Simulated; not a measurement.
Consider TiO2 (1T sheet).

The cell holds 3 atoms: 1 Ti and 2 O. Its edges and angles: a = 2.958 Å, b = 2.958 Å, c = 28.557 Å, α = 90.0°, β = 90.0°, γ = 120.0°. Vacuum lies along c.

```xyz
3
Lattice="0.0000 2.0914 2.0914 2.0914 -2.0914 0.0000 16.4876 16.4876 -16.4876" Properties=species:S:1:pos:R:3
Ti    5.3055    5.3055   -5.3055
O     7.2544    5.1630   -5.1630
O     5.4480    5.4480   -3.3566
```

The structure was relaxed with PBEsol. The structure was generated from a model, not taken from a measurement. The runs that relaxed it are not among those shown. The program's search for lower electronic states was switched off, so nothing shows that the state found is the lowest. PAW set soft_2, made with PBE.

A constrained-RPA run (non-magnetic PBEsol; Ti t2g + anion p, bands v6 to c3, 6×6×1 mesh, medium accuracy) builds 9 functions on bands 9.2 eV wide, with 12.0 electrons in the window. The bare on-site interaction is 18.2 eV and the bare J 0.69 eV.

Estimate U, U′ and J.

On the Ti t2g shell, U = 8.11 eV (45 % of the bare value), U′ = 6.99 eV, J = 0.56 eV.

The parent state is non-magnetic and the interaction static (zero frequency); U depends on the window and the orbitals, so it belongs to this model alone. A window that holds the anion p bands defines a model with explicit ligands; its U belongs to that model and is not the U of DFT+U.

The run (SCF and constrained RPA, PBEsol, TiO2, 3 atoms, k-mesh 12×12×1, cutoff 420 eV, screening k-mesh 6×6×1) took 2.8 min on 4 threads of Arm Neoverse V1, shared host.

[Paths, hosts, dates, memory and timing lines, banners, echoed tables and standing remarks are left out of the program output.]

[Logs are printed without paths, hosts, clocks, repeated set-up lines and the standing remarks that a program may print on its own settings, such as how far it seeks lower states.]

[Runs of the session that timed out or met a known fault of the program may be left out.]

[Hosts, paths, dates, database ids (printed as entryN), source tags and the programs' standing remarks are cut or masked in the printed files.]
